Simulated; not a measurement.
# H-terminated C(111): bands and core levels, part 2 of 3

What would XPS and angle-resolved spectra of H-terminated C(111) look like?

DFT, PBE, plane-wave PAW, default files, scalar-relativistic.

So far, gap on the k-mesh (eV): step 2 (relaxing the atoms) 2.77.

## (3) Bands by layer

The main run: bands along the zone's path, each state's share in the top and middle regions, the DOS and the planar potential. The cell holds 4 small cells, so the bands are unfolded.

Input file input.yaml:

```yaml
crystal:
  lattice:
    - [5.044499777, 0.0, 0.0]
    - [2.5222498885, 4.3686649563, 0.0]
    - [0.0, 0.0, 20.7636689229]
  atoms:
    - { symbol: H, position: [0.0, 0.0, 0.6663139771] }
    - { symbol: H, position: [0.5, 0.0, 0.6663139771] }
    - { symbol: H, position: [0.0, 0.5, 0.6663139771] }
    - { symbol: H, position: [0.5, 0.5, 0.6663139771] }
    - { symbol: C, position: [0.0, 0.0, 0.612906986] }
    - { symbol: C, position: [0.5, 0.0, 0.612906986] }
    - { symbol: C, position: [0.0, 0.5, 0.612906986] }
    - { symbol: C, position: [0.5, 0.5, 0.612906986] }
    - { symbol: C, position: [0.8333333333, 0.3333333333, 0.5893925358] }
    - { symbol: C, position: [0.3333333333, 0.3333333333, 0.5893925358] }
    - { symbol: C, position: [0.8333333333, 0.8333333333, 0.5893925358] }
    - { symbol: C, position: [0.3333333333, 0.8333333333, 0.5893925358] }
    - { symbol: C, position: [0.8333333333, 0.3333333333, 0.5146213044] }
    - { symbol: C, position: [0.3333333333, 0.3333333333, 0.5146213044] }
    - { symbol: C, position: [0.8333333333, 0.8333333333, 0.5146213044] }
    - { symbol: C, position: [0.3333333333, 0.8333333333, 0.5146213044] }
    - { symbol: C, position: [0.1666666667, 0.1666666667, 0.4898393937] }
    - { symbol: C, position: [0.6666666667, 0.1666666667, 0.4898393937] }
    - { symbol: C, position: [0.1666666667, 0.6666666667, 0.4898393937] }
    - { symbol: C, position: [0.6666666667, 0.6666666667, 0.4898393937] }
    - { symbol: C, position: [0.1666666667, 0.1666666667, 0.415381893] }
    - { symbol: C, position: [0.6666666667, 0.1666666667, 0.415381893] }
    - { symbol: C, position: [0.1666666667, 0.6666666667, 0.415381893] }
    - { symbol: C, position: [0.6666666667, 0.6666666667, 0.415381893] }
    - { symbol: C, position: [0.0, 0.0, 0.390586078] }
    - { symbol: C, position: [0.5, 0.0, 0.390586078] }
    - { symbol: C, position: [0.0, 0.5, 0.390586078] }
    - { symbol: C, position: [0.5, 0.5, 0.390586078] }
    - { symbol: H, position: [0.0, 0.0, 0.337127317] }
    - { symbol: H, position: [0.5, 0.0, 0.337127317] }
    - { symbol: H, position: [0.0, 0.5, 0.337127317] }
    - { symbol: H, position: [0.5, 0.5, 0.337127317] }
kpoints:
  mp_grid: { grid: [6, 6, 1] }
scf:
  occupations: { method: fermi_dirac, width: 0.02 }
  n_extra_bands: 23
hamiltonian:
  xc: pbe
  pseudopotentials: { kind: paw }
output:
  forces: true
  write_potential: true
  volumetric_format: []
  dos:
    projected:
      site_lists:
        adsorbate: [0, 1, 2, 3]
        layer_1: [4, 5, 6, 7]
        layer_2: [8, 9, 10, 11]
        layer_3: [12, 13, 14, 15]
        middle: [16, 17, 18, 19]
        other_layers: [20, 21, 22, 23, 24, 25, 26, 27, 28, 29, 30, 31]
    de: 0.05
    e_range: [-30, 12]
    method: { smearing: { sigma: 0.12, scheme: gaussian } }
  eigenstates:
    kpoints:
      - [0.33333333, -0.33333333, 0.0]
      - [0.25, -0.375, 0.0]
      - [0.16666667, -0.41666667, 0.0]
      - [0.08333333, -0.45833333, 0.0]
      - [0.0, 0.5, 0.0]
      - [-0.08333333, 0.45833333, 0.0]
      # [... 29 more points ...]
      - [0.25, 0.5, 0.0]
      - [0.29166667, -0.41666667, 0.0]
    e_range: [-8.0, 6.0]
    unfold:
      supercell_matrix: [[2, 0, 0], [0, 2, 0], [0, 0, 1]]
      layers:
        axis: 3
        edges: [0.144483, 0.444469, 0.444569, 0.555723, 0.555823, 0.858956]
efield:
  axis: 3
  dipole_correction: true
```

Launch:

```
$ dft run input.yaml --threads 4 --pin off --max-ram 11264MiB --backend cpu --events-out ev --progress --plain --runs-dir out
```

Numbers of over 12 decimals in the logs are rounded to 6 here.

The log of the run:

```text
[...]
Crystal: 32 atoms, lattice volume = 457.584 Å³
Basis set: ecut = 420 eV, 9015 PW (Γ), exchange–correlation on 72×72×288 points (8 copies of the dense FFT grid, shifted against one another)
Bands: 75, of which v1, the nominal top of the filled ones, is band 52 counted from 1 (51 counted from 0)
Symmetry: 24 space group operations
[...]
k-points: 7 of 36 (time reversal used)
[...]
SCF iter   1: F=—  HF=-6149.019542 eV  |F-HF|=—  |Δ(HF+E_count)|=         —  Δρ=3.15e-3  dr2=2.07e-1  ethr=1.77e-3  p=-0.000 e·Å  D=-9.96e-5 V/Å  ΔV_dip=0.00 eV  dr2_dipole=2.25e-4  V_vac-E_F(+/−)=2.93/2.93 eV  ⟨swp⟩=15.7  Hψ=4348  notcnv=0  defer=44
[...]
SCF iter   8: F=-6148.989043 eV  HF=-6148.989043 eV  |F-HF|=4.16e-9  |Δ(HF+E_count)|=   1.50e-8  Δρ=1.99e-6  dr2=1.86e-8  ethr=9.62e-11  p=-0.004 e·Å  D=-1.56e-3 V/Å  ΔV_dip=0.03 eV  dr2_dipole=2.64e-9  V_vac-E_F(+/−)=2.34/2.30 eV  ⟨swp⟩=37.6  Hψ=6143  notcnv=0
SCF 1 converged in 8 iterations: F = -6148.989043 eV  dr2 = 1.86e-8
[...]
NSCF: frozen V_eff on 37 k-points
efield: sawtooth ramp at fractional position 0.9517 (kept from the solve that this one continues, or follows in the run), width 0.1000; the density the first Hamiltonian is built on has a dipole p = -0.004 e·Å; the dipole correction subtracts the counter field D = -1.56e-3 V/Å, which shifts the + side's vacuum level by +0.03 eV against the − side's; the planar-averaged density in the ramp window peaks in size at 5.0e-6 e/Å³
[...]
SCF converged after 8 iterations
Free energy (F): -6148.989043 eV
[...]
Internal energy: -6148.989043 eV  (E = F + TS)
E sigma→0 (E₀):  -6148.989043 eV
Fermi energy:    2.879325 eV
Dipole field:    D = -0.001515 V/Å  (p = -0.003832 e·Å, saw-weighted, corrected)
Work function:   Φ+ = 2.3354 eV   Φ− = 2.3039 eV
[...]
--- Forces (eV/Å), atoms counted from 1 ---
  atom   1  H      0.00000000    -0.00000000     0.00424621
  atom   2  H      0.00000000    -0.00000000     0.00424621
  atom   3  H      0.00000000    -0.00000000     0.00424621
  atom   4  H      0.00000000    -0.00000000     0.00424621
  atom   5  C      0.00000000     0.00000000    -0.01168670
  atom   6  C      0.00000000     0.00000000    -0.01168670
  atom   7  C      0.00000000     0.00000000    -0.01168670
  atom   8  C      0.00000000     0.00000000    -0.01168670
  atom   9  C      0.00000000    -0.00000000     0.02057016
  atom  10  C      0.00000000    -0.00000000     0.02057016
  atom  11  C      0.00000000    -0.00000000     0.02057016
  atom  12  C     -0.00000000    -0.00000000     0.02057016
  atom  13  C      0.00000000     0.00000000    -0.01773079
  atom  14  C     -0.00000000     0.00000000    -0.01773079
  atom  15  C      0.00000000     0.00000000    -0.01773079
  atom  16  C     -0.00000000     0.00000000    -0.01773079
  atom  17  C     -0.00000000    -0.00000000     0.00979917
  atom  18  C      0.00000000    -0.00000000     0.00979917
  atom  19  C     -0.00000000    -0.00000000     0.00979917
  atom  20  C      0.00000000    -0.00000000     0.00979917
  atom  21  C     -0.00000000     0.00000000    -0.89578632
  atom  22  C     -0.00000000     0.00000000    -0.89578632
  atom  23  C     -0.00000000     0.00000000    -0.89578632
  atom  24  C     -0.00000000     0.00000000    -0.89578632
  atom  25  C      0.00000000    -0.00000000     0.77735418
  atom  26  C      0.00000000    -0.00000000     0.77735418
  atom  27  C      0.00000000    -0.00000000     0.77735418
  atom  28  C      0.00000000    -0.00000000     0.77735418
  atom  29  H      0.00000000     0.00000000     0.11319767
  atom  30  H      0.00000000     0.00000000     0.11319767
  atom  31  H      0.00000000     0.00000000     0.11319767
  atom  32  H      0.00000000     0.00000000     0.11319767
  max |Σ_I F_I| component: 1.46e-4 eV/Å
--- Band table (eV; the first three rows and the last of 7) ---
  k-point 0: bands = [... 48 lower, 0.4281, 0.4281, 1.4869, 1.4869, 4.2579, 4.5228, 5.6589, 6.3933, ... 19 higher]
  k-point 1: bands = [... 48 lower, -0.0390, 0.1166, 0.7672, 1.2268, 4.4526, 4.6640, 5.8286, 6.6087, ... 19 higher]
  k-point 2: bands = [... 48 lower, -0.8567, -0.6245, -0.1179, 0.5710, 5.0065, 5.0770, 6.3598, 6.4551, ... 19 higher]
  k-point 6: bands = [... 48 lower, -2.2348, -0.3230, -0.3230, -0.3230, 6.3244, 6.3244, 6.3244, 6.3356, ... 19 higher]
```

Elapsed: 1.9 min, on 4 threads of Arm Neoverse N1, shared host; peak memory 1.6 GiB; 7.5 min of CPU time.

In the SCF lines HF is the Harris–Foulkes energy and dr2 the Hartree energy of the density residual, in eV; the loop may stop once dr2 is under the threshold and the program's other checks hold. Hψ counts applications of the Hamiltonian.

Numbers from this step:

* zero of energy: valence-band maximum
* share of occupied states in no projected shell: 0.0037 of the occupied states in the window
* ionisation potential, upper face: 3.728 eV
* upper vacuum level less the lowest empty level (Kohn–Sham affinity): 0.9574 eV

A(k,E), total over k along the path and E. Zero: valence-band maximum.

Ten even steps from '_' (0.00 eV⁻¹) to '@' (3.38 eV⁻¹), each cell a mean:
```
________==--__------__________::==--++====..==##**::________
__________++--..--::==--::--==------..++====::..____________
____________++==..----::--::--==::..++==____________________
______________==++....--====::..::##::______________________
________________==##--......::**##..________________________
__________________..++######**--____________________________
________________________....________________________________
____________________________________________________________
____________________________________________________________
____________________________________________________________
______________________==##++..______________________________
____________________++++::==**--____________________________
________________::====++%%##==--==..________________________
____________::==--**%%@@####@@##++**::______________________
________..--::..++==****%%%%++**++--****..__________________
______..--..__--==**++--__..++======::::####++--..__________
____..--____..++++==--______::++==::----..::==++##++--______
__::--__....##--====__________..==**::::==--::....------..__
====--====@@**##**--__________::==++%%**==::--==--..--++##++
@@%%++..========++==================..::++**++==++++..__--%%
==::..==++--::--::______________....::..__::====--==##++**++
__::::----::----__________________==..----====..--==++**..__
```
Columns: k along the path (Å⁻¹) from 0 to 3.93; rows upwards: E (eV) from -6.31 to 5.99.

A(k,E), top over k along the path and E. Zero: valence-band maximum.

Values in eV⁻¹, 12 rows by 16 columns, each cell a mean:
```
0.01 0.02 0.48 0.32 0.20 0.22 0.12 0.17 0.27 0.26 0.62 0.39 0.49 0.22 0.03 0.01
0.00 0.01 0.02 0.56 0.37 0.16 0.27 0.22 0.14 0.61 0.37 0.05 0.02 0.01 0.00 0.00
0.00 0.00 0.01 0.03 0.49 0.67 0.42 0.52 0.75 0.24 0.02 0.01 0.01 0.00 0.00 0.00
0.00 0.00 0.00 0.01 0.02 0.13 0.39 0.29 0.05 0.02 0.01 0.01 0.00 0.00 0.00 0.00
0.00 0.00 0.00 0.01 0.01 0.02 0.03 0.03 0.02 0.01 0.01 0.00 0.00 0.00 0.00 0.00
0.00 0.00 0.00 0.01 0.01 0.05 0.30 0.17 0.02 0.01 0.01 0.01 0.00 0.00 0.00 0.00
0.00 0.00 0.01 0.02 0.11 0.39 0.72 0.55 0.26 0.04 0.01 0.01 0.01 0.01 0.00 0.00
0.00 0.01 0.05 0.26 0.45 0.94 1.01 1.06 0.78 0.47 0.16 0.03 0.02 0.01 0.01 0.00
0.01 0.09 0.23 0.17 0.56 0.58 0.16 0.37 0.62 0.45 0.44 0.48 0.45 0.21 0.03 0.01
0.12 0.26 0.25 0.57 0.56 0.25 0.03 0.06 0.41 0.43 0.45 0.45 0.36 0.34 0.39 0.12
0.80 0.53 0.45 0.56 0.65 0.32 0.30 0.31 0.42 0.59 0.53 0.57 0.61 0.63 0.25 0.75
0.37 0.31 0.53 0.41 0.17 0.03 0.03 0.03 0.05 0.32 0.26 0.38 0.32 0.47 0.84 0.44
```
Columns: k along the path (Å⁻¹) from 0 to 3.93; rows upwards: E (eV) from -6.31 to 5.99.

A(k,E), middle over k along the path and E. Zero: valence-band maximum.

Ten even steps from '0' (0.00 eV⁻¹) to '9' (1.49 eV⁻¹), each cell a mean:
```
000000000000000001220147510000
000000000000000000002321000000
000000000000000000010000000000
000000000000000000000000000000
000000000000000000000000000000
000000000000000000000000000000
000000000000000000000000000000
000000000000000000000000000000
000000000000000000000000000000
000000000000000000000000000000
000000000003751000000000000000
000000000055235300000000000000
000000002431112331000000000000
000000232444544445200000000000
000013103237994312561000000000
000131023353015440027643100000
001300142340002351000235652000
013001622500000227200000032310
232226444200000224752000002353
853133224322222231135522110028
110331122000000010110245312331
011100120000000003022231344300
```
Columns: k along the path (Å⁻¹) from 0 to 3.93; rows upwards: E (eV) from -6.31 to 5.99.

A(k,E), bottom over k along the path and E. Zero: valence-band maximum.

Ten even steps from '_' (0.00 eV⁻¹) to '@' (1.33 eV⁻¹), each cell a mean:
```
________++==__....::__________..::::----==..--++==::________
__________**--__....::::....::........++==--..______________
____________**++__..............__..**==____________________
______________++++..__........__::%%--______________________
________________++%%--..__..::**%%..________________________
__________________..**%%%%%%##--____________________________
______________________......________________________________
____________________________________________________________
____________________________________________________________
____________________________________________________________
______________________--**++..______________________________
____________________==++::--++--____________________________
________________::====++@@%%==----..________________________
____________..--::**%%@@++**@@##====::______________________
__________::....==--**--------**++::==++..__________________
________::____--==**--..____::--====::::++++==--..__________
______::____..++====..______..==--..----....--==++==::______
__..::____..**----::__________..--==..::++==::..__::::::..__
==--------%%++**++::__________..==++**++--::====--..--==**++
****==..------++==----------------==....--++++++****..__::**
++::..==++--::::..______________..__::..__..::::::==%%++**++
__::::==--::--::__________________::::----==--....--==**..__
```
Columns: k along the path (Å⁻¹) from 0 to 3.93; rows upwards: E (eV) from -6.31 to 5.99.

Peaks of A(k,E) at the labelled points: for each region the eleven nearest the zero at most, each over 6 % of that point's highest, and the highest may be left out; weight and spread sum the levels within three half widths or 0.3 eV, so near peaks share levels. Peaks of the spectral function, the first 40 of 71 rows:

```tsv
point	weight on	E (eV)	A (1/eV)	weight near the peak	rms spread of levels (eV)
K	total	-5.45	3.424	1	0
K	total	-4.89	6.523	2	0.019
K	total	-4.59	3.796	2	0.149
K	top	-5.45	1.581	0.476	0
K	top	-4.87	1.759	0.934	0.152
K	top	-4.59	1.524	0.854	0.149
K	middle	-5.43	0.261	0.048	0
K	middle	-4.89	3.133	1.006	0.019
K	bottom	-5.45	1.583	0.476	0
K	bottom	-4.91	1.67	0.484	0.015
K	bottom	-4.57	1.482	0.422	0
Γ	total	-5.03	3.199	1	0
Γ	total	-1.99	6.611	2	0
Γ	total	-1.53	3.775	1	0
Γ	total	-1.07	6.597	2	0
Γ	total	-0.01	6.432	2	0
Γ	total	2.77	3.632	2	0.132
Γ	total	3.03	3.643	2	0.132
Γ	total	4.17	3.31	1	0
Γ	total	4.91	3.289	1	0
Γ	top	-5.03	1.154	0.361	0
Γ	top	-1.99	1.835	0.547	0
Γ	top	-1.53	1.354	0.356	0
Γ	top	-1.07	3.176	0.978	0
Γ	top	-0.01	1.489	0.457	0
Γ	top	2.77	1.499	0.845	0.132
Γ	top	3.03	1.554	0.845	0.132
Γ	top	4.17	0.437	0.125	0
Γ	top	4.91	0.818	0.249	0
Γ	middle	-5.03	0.841	0.263	0
Γ	middle	-1.99	3.591	1.109	0
Γ	middle	-1.53	1.229	0.328	0
Γ	middle	-1.07	0.45	0.107	0
Γ	middle	-0.01	2.681	0.841	0
Γ	bottom	-5.03	1.203	0.376	0
Γ	bottom	-1.99	1.182	0.343	0
Γ	bottom	-1.53	1.187	0.314	0
Γ	bottom	-1.07	2.968	0.914	0
Γ	bottom	-0.01	2.258	0.701	0
Γ	bottom	2.77	1.738	0.849	0.13
```

The DOS has structure finer than the step of the table below, so its rows give means over 2 eV, whole bins alone (the curve runs from -22.3 to 7.92 eV). Peaks (eV: height): total -6.1: 15.7, -4.8: 15.0, -4.3: 15.1, 7.5: 17.4; C 2p -6.1: 13.8, -4.8: 13.1, -4.3: 12.6, -2.9: 9.67; C 2s -15.9: 3.53, -15.6: 4.19, -14.6: 5.61, -11.0: 3.45; H 1s -4.4: 2.28, 4.9: 1.70, 6.1: 1.35, 7.7: 1.41.

DOS against E, zero at the valence-band maximum; means over each step; values in states/eV/cell:

```tsv
E (eV)	total	C 2p	C 2s	H 1s
-20	0.925	0.218	0.677	0.0224
-18	2.36	0.803	1.47	0.0715
-16	3.63	1.32	2.16	0.121
-14	4.03	1.60	2.26	0.151
-12	3.89	2.25	1.39	0.214
-10	4.92	3.14	1.49	0.261
-8	6.90	5.31	0.941	0.604
-6	8.33	7.10	0.560	0.635
-4	10.5	9.12	0.396	0.942
-2	5.84	5.32	0.119	0.387
0	0.684	0.664	0.0116	0.00479
2	0.150	0.0173	0.00532	0.0374
4	3.31	0.430	0.236	0.670
6	8.94	2.64	1.36	0.851
```

Sums over each group's atoms; a table of it gives point samples, which can step over narrow peaks. Table of DOS of the group by E, zero at the valence-band maximum; 7 of 12 lines; values in states/eV:

```tsv
E (eV)	other layers: C 2p	layer 1: C 2p	middle: C 2p	layer 3: C 2p	layer 2: C 2p	other layers: C 2s	other layers: H 1s
-22	0	0	0	0	0	0	0
-20	0.0793	0.0440	0.0483	0.0479	0.0429	0.200	0.0142
-18	0.0846	0.0431	0.0670	0.0689	0.0454	0.213	0.0146
-16	0.485	0.223	0.335	0.333	0.298	0.753	0.0573
-14	0.221	0.0775	0.142	0.167	0.143	0.348	0.0329
-12	0.536	0.257	0.166	0.165	0.278	0.327	0.0598
-10	1.44	0.750	0.690	0.660	0.637	0.875	0.134
-8	2.87	1.71	1.31	1.32	0.936	0.567	0.572
-6	4.08	2.24	1.96	1.96	1.97	0.230	0.406
-4	2.80	1.49	1.43	1.42	1.51	0.0996	0.224
-2	1.95	0.808	0.970	0.993	1.12	0.0473	0.241
0	0.157	0.0665	0.0908	0.0992	0.0350	0	0
2	0	0	0	0	0	0	0
4	0.220	0.191	0.0411	0.0410	0.0198	0.129	0.480
6	0.681	0.417	0.353	0.357	0.277	0.499	0.573
```

This run's widths, added to any smearing of the DOS itself: Gaussian 0.3 eV, Lorentzian 0.2 eV plus 0.05 an eV of depth. The intensity by binding energy, zero at the valence-band maximum; values in % of the maximum within 13 eV:

```tsv
binding energy (eV)	21.2 eV	100 eV	600 eV	1486.7 eV	8047.8 eV
-1	1.60	1.88	1.64	1.36	1.18
0	6.80	6.77	4.17	2.74	1.79
1	21.4	20.8	12.3	7.80	4.84
2	51.6	49.3	27.7	17.0	10.0
3	73.2	70.7	39.8	24.4	14.4
4	82.8	82.0	51.5	35.1	24.4
5	89.7	92.5	67.9	51.6	41.0
6	82.2	87.7	67.4	52.6	42.9
7	56.0	64.5	59.5	50.8	45.1
8	57.3	71.2	76.0	68.7	63.9
9	29.0	44.8	61.4	59.7	58.7
10	30.4	55.5	85.4	85.4	85.4
11	26.6	63.3	98.5	98.6	98.7
12	-	46.9	77.5	78.6	79.3
13	-	45.0	86.4	90.1	92.5
14	-	49.5	100	106	109
15	-	54.0	112	118	122
16	-	52.6	110	116	120
17	-	41.4	86.8	91.7	94.9
18	-	33.8	71.8	76.0	78.8
19	-	25.5	55.5	58.9	61.1
20	-	16.5	36.9	39.3	40.9
21	-	6.70	14.8	15.7	16.3
22	-	3.10	6.54	6.92	7.16
```

Maxima picked by a test of local sharpness, so broad peaks and shoulders can be missing; peaks within 0.45 eV of a curve's cut are left out. Valence peaks, by row:

```tsv
photon energy (eV)	binding energy (eV)	height (% of the maximum within 13 eV)	main shell	its share (%)
21.2	10.36	32.88	C 2p	85.65
21.2	7.408	60.01	C 2p	90.41
21.2	5.958	82.81	C 2p	92.81
21.2	4.508	100	C 2p	89.23
21.2	3.008	73.31	C 2p	95.19
100	15.66	54.93	C 2s	76.95
100	14.61	58.96	C 2s	75.82
100	10.81	64.6	C 2s	51.79
100	7.908	71.75	C 2p	68.91
100	5.958	88.4	C 2p	82.64
100	4.658	100	C 2p	84.19
100	3.008	70.78	C 2p	92.75
600	15.71	114.4	C 2s	95.12
600	14.61	121.3	C 2s	94.81
600	10.86	100	C 2s	86.28
600	9.008	61.55	C 2s	81.86
600	8.008	76.13	C 2s	71.04
600	5.958	68.07	C 2s	51.75
600	4.758	71.15	C 2p	51.72
1487	15.71	120.8	C 2s	97.91
1487	14.61	127.9	C 2s	97.77
1487	10.86	100	C 2s	93.79
1487	9.058	59.97	C 2s	91.74
1487	8.058	68.87	C 2s	85.72
1487	5.908	53.18	C 2s	72.18
1487	4.808	53.54	C 2s	68.12
8048	15.71	124.9	C 2s	99.58
8048	14.61	132.2	C 2s	99.55
8048	10.86	100	C 2s	98.71
8048	9.058	59.05	C 2s	98.25
8048	8.058	64.27	C 2s	96.78
8048	5.908	43.48	C 2s	92.96
8048	4.858	42.19	C 2s	91.56
8048	2.708	14.8	C 2s	82.57
```

(Part 2 of 3 ends here.)

[Logs are printed without paths, hosts, clocks, repeated set-up lines and the standing remarks that a program may print on its own settings, such as how far it seeks lower states.]

[Hosts, paths, dates, database ids (printed as entryN), source tags and the programs' standing remarks are cut or masked in the printed files.]

[Maps of the electrostatic potential energy from the program leave out the sawtooth potential of an applied field or a dipole correction, so their vacuum need not be flat; work functions include it.]
